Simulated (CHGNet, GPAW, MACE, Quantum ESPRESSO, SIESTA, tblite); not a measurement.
# GPAW runs on random wurtzite alloy of AlN and GaN (72 atoms)

Wanted: GPAW inputs and outputs for random wurtzite alloy of AlN and GaN (72 atoms), checked against a plane-wave reference.

Method: the method is named at each step, in GPAW 26.7.0.

## 1. Set-up

The cell holds 72 atoms: 27 Ga, 36 N and 9 Al. Its edges and angles: a = 9.509 Å, b = 9.509 Å, c = 10.268 Å, α = 90.0°, β = 90.0°, γ = 120.0°. It derives from AlN (wurtzite), repeated 3×3×2. Wurtzite AlN, 3 x 3 x 2 conventional cells, 27 of 36 Al sites given to Ga at random (x = 0.750), lattice by Vegard's rule (a = 3.17 Å, c = 5.134 Å); not relaxed, displaced by a Gaussian of 0.02 Å. Then every atom was moved at random, 0.05 Å r.m.s. a Cartesian component.

The yardstick, on the same geometry:

```
method                                           : Kohn-Sham DFT, PBE, SSSP efficiency 1.3.0 pseudopotentials, plane waves (Quantum ESPRESSO 7.5); sssp-pbe-1.3.0-efficiency, cutoffs 70/560 Ry, Γ point
r.m.s. force component                           : 1.455 eV/Å
longest force                                    : 5.461 eV/Å
pressure                                         : 8.054 GPa
gap (highest filled to lowest empty level) : 2.236 eV
time                                             : 28 min on 1 thread of Intel Xeon Platinum 8488C (Sapphire Rapids), shared host
CPU time                                         : 28 min
```

## 2. PBE, LCAO dzp, h 0.18 Å

Method: Kohn-Sham DFT, PBE, PAW, atomic orbitals (dzp).

Input file run.py:

```python
import numpy as np
from ase.io import read
from gpaw import GPAW, FermiDirac

atoms = read("structure.xyz")
atoms.calc = GPAW(
    mode="lcao",
    basis="dzp",
    h=0.18,
    xc="PBE",
    kpts={"size": (1, 1, 1), "gamma": True},
    occupations=FermiDirac(0.05),
    maxiter=200,
    symmetry={"point_group": False},
    txt="gpaw.txt",
)
energy = atoms.get_potential_energy(force_consistent=True)
forces = atoms.get_forces()
print(f"energy {energy:.6f} eV")
print("forces (eV/A)")
for i, (a, f) in enumerate(zip(atoms, forces)):
    print(f"{i:4d} {a.symbol:2s} {f[0]:10.5f} {f[1]:10.5f} {f[2]:10.5f}")
print(f"Fermi level {atoms.calc.get_fermi_level():.4f} eV")
for k in range(len(atoms.calc.get_ibz_k_points())):
    for s in range(atoms.calc.get_number_of_spins()):
        e = atoms.calc.get_eigenvalues(kpt=k, spin=s)
        n = np.searchsorted(e, atoms.calc.get_fermi_level())
        print(f"k {k} spin {s} levels about the Fermi level:", np.round(e[max(n - 6, 0):n], 4).tolist(), "|", np.round(e[n:n + 6], 4).tolist())
```

Input file structure.xyz:

```xyz
72
Lattice="9.50940 0.00000 0.00000 -4.75470 8.23538 0.00000 0.00000 0.00000 10.26840" Properties=species:S:1:pos:R:3 pbc="T T T"
Ga -0.01612 0.09166 10.24335
N 0.00590 1.85741 0.66375
Al -0.05691 1.81911 2.58076
N 0.05729 0.01128 3.07097
Ga 0.02287 0.07815 5.14252
N -0.04717 1.75397 5.69742
Al -0.04313 1.86935 7.67481
N -4.72974 8.21487 8.22684
Ga 7.87255 2.70203 0.05843
N -1.64223 4.41589 0.61148
Ga -1.59306 4.62095 2.53547
N 7.93345 2.66587 3.13926
Ga -1.53410 2.80028 5.12681
N -1.50410 4.55120 5.74404
Al -1.63923 4.53061 7.68538
N 7.91634 2.74856 8.26011
Ga 6.29479 5.45734 10.26778
N -3.24366 7.38434 0.60594
Al -3.27780 7.41316 2.64298
N 6.32232 5.40406 3.21257
Ga 6.32232 5.40439 5.22487
N -3.23248 7.21576 5.86973
Ga -3.17029 7.32759 7.75839
N -3.11390 5.59075 8.33548
Al 3.25768 0.00568 10.24437
N 3.21860 1.86523 0.58571
Al 3.12859 1.92477 2.55909
N -1.64494 8.20623 3.22613
Ga -1.63994 8.22640 5.16716
N 3.24085 1.84135 5.78706
Ga 3.18484 1.86194 7.61196
N 3.14390 0.01334 8.35550
Ga 1.66167 2.80349 0.14283
N 1.56548 4.51933 0.71252
Al 1.59316 4.55095 2.57644
N 1.59753 2.79715 3.18094
Ga 1.46140 2.70252 5.18226
N 1.60172 4.54173 5.73511
Ga 1.51062 4.52279 7.76096
N 1.60386 2.77219 8.28044
Ga -0.02563 5.48237 10.24858
N -0.02354 7.34044 0.77629
Ga -0.11078 7.35568 2.57511
N 0.02116 5.51746 3.21853
Al 0.00266 5.49777 5.15433
N 0.00347 7.36927 5.84724
Ga 0.08059 7.25578 7.67070
N 0.11278 5.60368 8.33034
Ga 1.66491 8.22286 0.06603
N 6.36545 1.91613 0.53077
Ga 6.31771 1.81878 2.56772
N 1.62535 8.07990 3.18033
Ga 6.38865 0.08557 5.12280
N 6.29998 1.90978 5.71231
Ga 6.37505 1.70283 7.77944
N 6.32846 0.01573 8.34462
[... 12 atom lines left out ...]
Ga 3.28478 5.51976 5.20043
N 3.17771 7.35279 5.69639
Ga 3.14053 7.25282 7.64934
N 3.11110 5.45495 8.32182
```

Started as:

```sh
$ OMP_NUM_THREADS=1 python run.py > output.txt
```

What it wrote:

```text
energy -414.695360 eV
forces (eV/A)
   0 Ga    0.33002   -0.88082   -1.02867
   1 N     0.26414    0.75530    1.08983
   2 Al    1.49955    0.13492   -0.68490
   3 N    -2.61078    2.18069    2.09477
   4 Ga    0.37740   -5.30357   -1.98924
   5 N    -0.37981    3.28655    3.61207
   6 Al    1.09865   -1.03235    0.69789
   7 N    -2.60091    2.66546    0.91077
   8 Ga    4.32143   -0.49819   -2.94791
   9 N     0.60846    4.77785    0.16361
  10 Ga    0.71288   -0.82399    0.76480
  11 N     0.54775    0.97618    0.54307
  12 Ga   -1.92345   -1.43783   -1.28152
  13 N     0.39126    1.95167    1.97388
  14 Al    0.62915    1.16737    0.38343
  15 N     1.15770    0.60590    0.27702
  16 Ga    0.47964    1.43499    0.60333
  17 N     2.69424   -0.75183    1.38607
  18 Al    3.15753   -3.25461   -2.20785
  19 N    -1.50939    1.60976   -0.33905
  20 Ga    2.15729    1.27055   -2.10270
  21 N     0.58434    1.64308   -2.16441
  22 Ga    1.00499    1.33897   -0.11365
  23 N     0.09730   -4.76011   -0.33731
[...]
64 Ga   -2.43771    2.04448    0.33331
  65 N     2.32101   -2.73517   -1.18763
  66 Ga    5.86394   -3.56607   -0.30510
  67 N    -0.02117   -1.37142   -0.32704
  68 Ga   -3.83797    0.30394   -2.65192
  69 N     0.18306    0.42817    0.72138
  70 Ga    0.72875    1.12842    0.36329
  71 N     0.79768    0.11960   -0.09626
Fermi level 7.8467 eV
k 0 spin 0 levels about the Fermi level: [6.2313, 6.2532, 6.2948, 6.6219, 6.7038, 6.734] | [8.9491, 10.9824, 11.111, 11.1868, 11.2904, 11.3035]
```

gpaw.txt:

```text
Input parameters:
  mode=LCAO(),
  basis={'default': 'dzp'},
  h=0.18,
  kpts=MonkhorstPack(size=(1, 1, 1), gamma=True),
  maxiter=200,
  occupations=Occupations(name='fermi-dirac', width=0.05, fixmagmom=False),
  symmetry=Symmetry(point_group=False),
  xc=XC(name='PBE')
Unit cell  # Å
| periodic |         x |        y |         z |   lengths |     angles |
|----------|-----------|----------|-----------|-----------|------------|
|      yes |  9.509400 | 0.000000 |  0.000000 |  9.509400 |  90.000000 |
|      yes | -4.754700 | 8.235380 |  0.000000 |  9.509398 |  90.000000 |
|      yes |  0.000000 | 0.000000 | 10.268400 | 10.268400 | 120.000006 |
Number of symmetries: 1
Symmetry operations  # r_c * U_cc + t_c -> r_c
|   | kind |            matrix            |
|---|------|------------------------------|
| 0 |  E   |  1, 0, 0,  0, 1, 0,  0, 0, 1 |
BZ-sampling:
  Number of BZ points: 1
  Number of IBZ points: 1
  Monkhorst-Pack size: [1, 1, 1]
  Monkhorst-Pack shift: [0, 0, 0]
[... lines left out ...]
eigensolver:
density mixing:
  MSR1-Mixer
occupation numbers:
  Fermi-Dirac:
    width: 0.0500  # eV
FastPoissonSolver using
    Stencil: 8*3+1=25 point O(h^6) finite-difference Laplacian
xc functional:
  name: PBE with 2 nearest neighbor stencil
interpolation: tri-quintic # 5. degree polynomial
convergence criteria:
- Maximum [total energy] change in last 3 cyles: 0.0005 eV / valence electron
- Maximum integral of absolute [dens]ity change: 0.0001 electrons / valence electron
- Maximum integral of absolute [eigenst]ate change: 4e-08 eV^2 / valence electron
maximum number of iterations: 200
SCF iterations
|iter     |      energy | eigst |  dens |
|---------|-------------|-------|-------|
|iter:   1| -467.896732 |      c|       |
|iter:   2| -453.841211 |      c| -0.61 |
|iter:   3| -414.738233 |      c| -0.67 |
|iter:   4| -414.694757 |      c| -1.35 |
|iter:   5| -414.737018c|      c| -1.62 |
|iter:   6| -414.695721c|      c| -2.41 |
|iter:   7| -414.695490c|      c| -3.18 |
|iter:   8| -414.695385c|      c| -3.50 |
|iter:   9| -414.695361c|      c| -3.80 |
|iter:  10| -414.695360c|      c| -4.38c|
Converged in 10 steps
Energy contributions relative to reference atoms: (reference = -1540658.914818)
Energy contributions:
  Kinetic:        1622.467133
  Coulomb:       -1418.467933
  Zero:             20.755754
  External:          0.000000
  Xc:             -639.450314
  Entropy:          -0.000000
  Spinorbit:         0.000000
  ----------------------------
  Free energy:    -414.695360
  Extrapolated:   -414.695360
dipole moment: (-19.210629, -11.628909, -3.966849)  # |e|*Ang
Fermi level: 7.847
Eigenvalues  # (at kpt = [0.000, 0.000, 0.000])
| band index |      eig [eV] | occ [0-2] |
|------------|---------------|-----------|
|          0 |        -9.476 |     2.000 |
|        ... |               |           |
|        136 |         6.051 |     2.000 |
|        137 |         6.130 |     2.000 |
[...]
|        151 |        11.464 |     0.000 |
|        ... |               |           |
|        176 |        13.271 |     0.000 |
Gap: 2.215 eV
Transition (v -> c):
  (s=0, k=0, n=143, [0.00, 0.00, 0.00]) -> (s=0, k=0, n=144, [0.00, 0.00, 0.00])
No difference between direct/indirect transitions
```

Banners, paths, timers and routine set-up lines are dropped from the logs unmarked, and long logs keep their key lines alone; longer cuts are marked.

Numbers from this run, and their distance from the reference:

| Item | Value |
| --- | --- |
| r.m.s. force component | 1.951 eV/Å |
| r.m.s. difference of force components | 544.7 meV/Å |
| longest difference of force vectors | 2006 meV/Å |
| force difference over r.m.s. force | 37.44 % |
| slope of forces against the reference's | 1.329 |
| correlation of force components | 0.9911 |
| gap (highest filled to lowest empty level) | 2.215 eV |
| gap difference | -0.0212 eV |

This run lies far from the reference in forces at the same functional. Basis and potentials both differ; the latter hold 288 valence electrons against the reference's 558.

Length of the force difference by element (eV/Å):

| element | atoms | mean | most |
| --- | --- | --- | --- |
| Al | 9 | 0.12 | 0.21 |
| Ga | 27 | 0.86 | 2.0 |
| N | 36 | 0.94 | 2.0 |

Levels nearest the highest filled one (eV from it): -0.50, -0.48, -0.44, -0.11, -0.03, 0.00, 2.22, 4.25, 4.38, 4.45, 4.56, 4.57.

The surroundings of Ga69, picked at random, nearest first, numbered as they follow in the input and with coordinates relative to it.

| atom | x | y | z | distance (Å) | bonds | Fx | Fy | Fz (eV/Å) |
| --- | --- | --- | --- | --- | --- | --- | --- | --- |
| Ga69 | 0.00 | 0.00 | 0.00 | 0.00 | 4 | -3.84 | 0.30 | -2.65 |
| N62 | 1.47 | -0.90 | 0.53 | 1.80 | 4 | 0.30 | -3.53 | 1.86 |
| N70 | -0.11 | 1.83 | 0.50 | 1.90 | 4 | 0.18 | 0.43 | 0.72 |
| N38 | -1.68 | -0.98 | 0.53 | 2.02 | 4 | -1.01 | 1.36 | 0.36 |
| N68 | -0.08 | -0.02 | -2.03 | 2.03 | 4 | -0.02 | -1.37 | -0.33 |
| Ga71 | -0.14 | 1.73 | 2.45 | 3.00 | 4 | 0.73 | 1.13 | 0.36 |
| Ga21 | 3.04 | -0.12 | 0.02 | 3.04 | 4 | 2.16 | 1.27 | -2.10 |
| Ga63 | 1.44 | -1.00 | 2.50 | 3.05 | 4 | 0.88 | 1.43 | 0.16 |
| N72 | -0.17 | -0.06 | 3.12 | 3.13 | 4 | 0.80 | 0.12 | -0.10 |

Atoms are counted from 1 here, from 0 in the log.

Forces lie 37 % from the reference's.

## 3. PBE, LCAO dzp, h 0.18 Å, other mixer settings

Method: Kohn-Sham DFT, PBE, PAW, atomic orbitals (dzp).

run.py, as its differences from that of step 2:

```diff
@@ -2,3 +2,4 @@
 from ase.io import read
-from gpaw import GPAW, FermiDirac
+from gpaw import GPAW, FermiDirac, Mixer
+from ase.parallel import parprint as print
 
@@ -12,2 +13,3 @@
     occupations=FermiDirac(0.05),
+    mixer=Mixer(0.1, 5, 50),
     maxiter=200,
```

structure.xyz is that of step 2.

Started as:

```sh
$ OMP_NUM_THREADS=1 mpirun -np 2 gpaw python run.py > output.txt
```

What it wrote:

```text
energy -414.695360 eV
forces (eV/A)
   0 Ga    0.32959   -0.88079   -1.02947
   1 N     0.26324    0.75599    1.09351
   2 Al    1.49885    0.13484   -0.68506
   3 N    -2.60249    2.18230    2.09457
   4 Ga    0.37753   -5.30383   -1.98898
   5 N    -0.37794    3.28513    3.61451
[...]
69 N     0.18403    0.42798    0.72164
  70 Ga    0.72902    1.12911    0.36412
  71 N     0.79799    0.11990   -0.09400
Fermi level 7.8542 eV
k 0 spin 0 levels about the Fermi level: [6.2312, 6.2532, 6.2948, 6.6219, 6.7037, 6.734] | [8.949, 10.9822, 11.111, 11.1867, 11.2903, 11.3035]
```

gpaw.txt:

```text
Input parameters:
  mode=LCAO(),
  basis={'default': 'dzp'},
  h=0.18,
  kpts=MonkhorstPack(size=(1, 1, 1), gamma=True),
  maxiter=200,
[... lines left out ...]
  occupations=Occupations(name='fermi-dirac', width=0.05, fixmagmom=False),
[... lines left out ...]
  Fermi-Dirac:
[... lines left out ...]
convergence criteria:
- Maximum [total energy] change in last 3 cyles: 0.0005 eV / valence electron
[... lines left out ...]
Converged in 15 steps
[... lines left out ...]
  Free energy:    -414.695360
[... lines left out ...]
Fermi level: 7.854
[... lines left out ...]
|        ... |               |           |
|        136 |         6.051 |     2.000 |
|        137 |         6.129 |     2.000 |
[...]
|        151 |        11.464 |     0.000 |
|        ... |               |           |
|        176 |        13.271 |     0.000 |
Gap: 2.215 eV
Transition (v -> c):
  (s=0, k=0, n=143, [0.00, 0.00, 0.00]) -> (s=0, k=0, n=144, [0.00, 0.00, 0.00])
No difference between direct/indirect transitions
```

Compared with the plane-wave run:

- r.m.s. force component: 1.951 eV/Å
- r.m.s. difference of force components: 545.2 meV/Å
- longest difference of force vectors: 2006 meV/Å
- force difference over r.m.s. force: 37.48 %
- slope of forces against the reference's: 1.329
- correlation of force components: 0.9911
- gap (highest filled to lowest empty level): 2.215 eV
- gap difference: -0.0213 eV
- energy less the same-level run's: 0 meV/atom
- r.m.s. force difference from the same-level run: 1.752 meV/Å

This run lies far from the reference in forces at the same functional. Basis and potentials both differ; the latter hold 288 valence electrons against the reference's 558.

Against the first run (37 %), the force difference from the reference is 37 % (15 SCF steps against 10): another solver or mixer reaches the same state.

## 4. RPBE, LCAO dzp, h 0.18 Å

Method: Kohn-Sham DFT, RPBE, PAW, atomic orbitals (dzp).

run.py, as its differences from that of step 3:

```diff
@@ -2,4 +2,3 @@
 from ase.io import read
-from gpaw import GPAW, FermiDirac, Mixer
-from ase.parallel import parprint as print
+from gpaw import GPAW, FermiDirac
 
@@ -10,6 +9,5 @@
     h=0.18,
-    xc="PBE",
+    xc="RPBE",
     kpts={"size": (1, 1, 1), "gamma": True},
     occupations=FermiDirac(0.05),
-    mixer=Mixer(0.1, 5, 50),
     maxiter=200,
```

structure.xyz is that of step 3.

Started as:

```sh
$ OMP_NUM_THREADS=1 python run.py > output.txt
```

What it wrote:

```text
energy -384.294195 eV
forces (eV/A)
   0 Ga    0.32045   -0.87929   -1.06420
   1 N     0.27923    0.78160    1.11881
   2 Al    1.54042    0.14124   -0.67476
   3 N    -2.64799    2.20485    2.10176
   4 Ga    0.40618   -5.36373   -2.03500
   5 N    -0.40600    3.30335    3.68046
   6 Al    1.11513   -1.03051    0.70587
   7 N    -2.64183    2.72466    0.90027
   8 Ga    4.38535   -0.52481   -2.99844
   9 N     0.61864    4.82349    0.14951
  10 Ga    0.73651   -0.82419    0.77477
  11 N     0.57116    0.98462    0.53275
[...]
67 N    -0.02292   -1.40325   -0.34877
  68 Ga   -3.89098    0.30491   -2.67179
  69 N     0.18117    0.43380    0.70947
  70 Ga    0.73058    1.13909    0.36836
  71 N     0.80577    0.11409   -0.10575
Fermi level 8.0006 eV
k 0 spin 0 levels about the Fermi level: [6.3676, 6.3914, 6.4302, 6.7587, 6.8404, 6.8711] | [9.1055, 11.1617, 11.2974, 11.3724, 11.4731, 11.4865]
```

gpaw.txt:

```text
Input parameters:
  mode=LCAO(),
  basis={'default': 'dzp'},
  h=0.18,
  kpts=MonkhorstPack(size=(1, 1, 1), gamma=True),
  maxiter=200,
  occupations=Occupations(name='fermi-dirac', width=0.05, fixmagmom=False),
  symmetry=Symmetry(point_group=False),
  xc=XC(name='RPBE')
[... lines left out ...]
  Fermi-Dirac:
[... lines left out ...]
convergence criteria:
- Maximum [total energy] change in last 3 cyles: 0.0005 eV / valence electron
[... lines left out ...]
Converged in 10 steps
[... lines left out ...]
  Free energy:    -384.294195
[... lines left out ...]
Fermi level: 8.001
[... lines left out ...]
|          0 |        -9.387 |     2.000 |
|        ... |               |           |
|        136 |         6.187 |     2.000 |
|        137 |         6.266 |     2.000 |
[...]
|        151 |        11.648 |     0.000 |
|        ... |               |           |
|        176 |        13.458 |     0.000 |
Gap: 2.234 eV
Transition (v -> c):
  (s=0, k=0, n=143, [0.00, 0.00, 0.00]) -> (s=0, k=0, n=144, [0.00, 0.00, 0.00])
No difference between direct/indirect transitions
```

Compared with the plane-wave run:

```yaml
r_m_s_force_component: 1.979 eV/Å
r_m_s_difference_of_force_components: 573.4 meV/Å
longest_difference_of_force_vectors: 2084 meV/Å
force_difference_over_r_m_s_force: 39.41 %
slope_of_forces_against_the_reference_s: 1.347
correlation_of_force_components: 0.9906
spacing_of_highest_filled_and_lowest_empty_level: 2.234 eV
gap_difference: -0.0019 eV
```

Against the first run (37 %), the force difference from the reference is 39 %; the model has changed, so this is no error of the program alone.

(Part 1 of 2 ends here.)

[Also dropped from logs without a mark: logging warnings of Python, and SIESTA's first energy breakdown and zero terms.]

[Logs are printed without paths, hosts, clocks, repeated set-up lines and the standing remarks that a program may print on its own settings, such as how far it seeks lower states.]

[Hosts, paths, dates, database ids (printed as entryN), source tags and the programs' standing remarks are cut or masked in the printed files.]
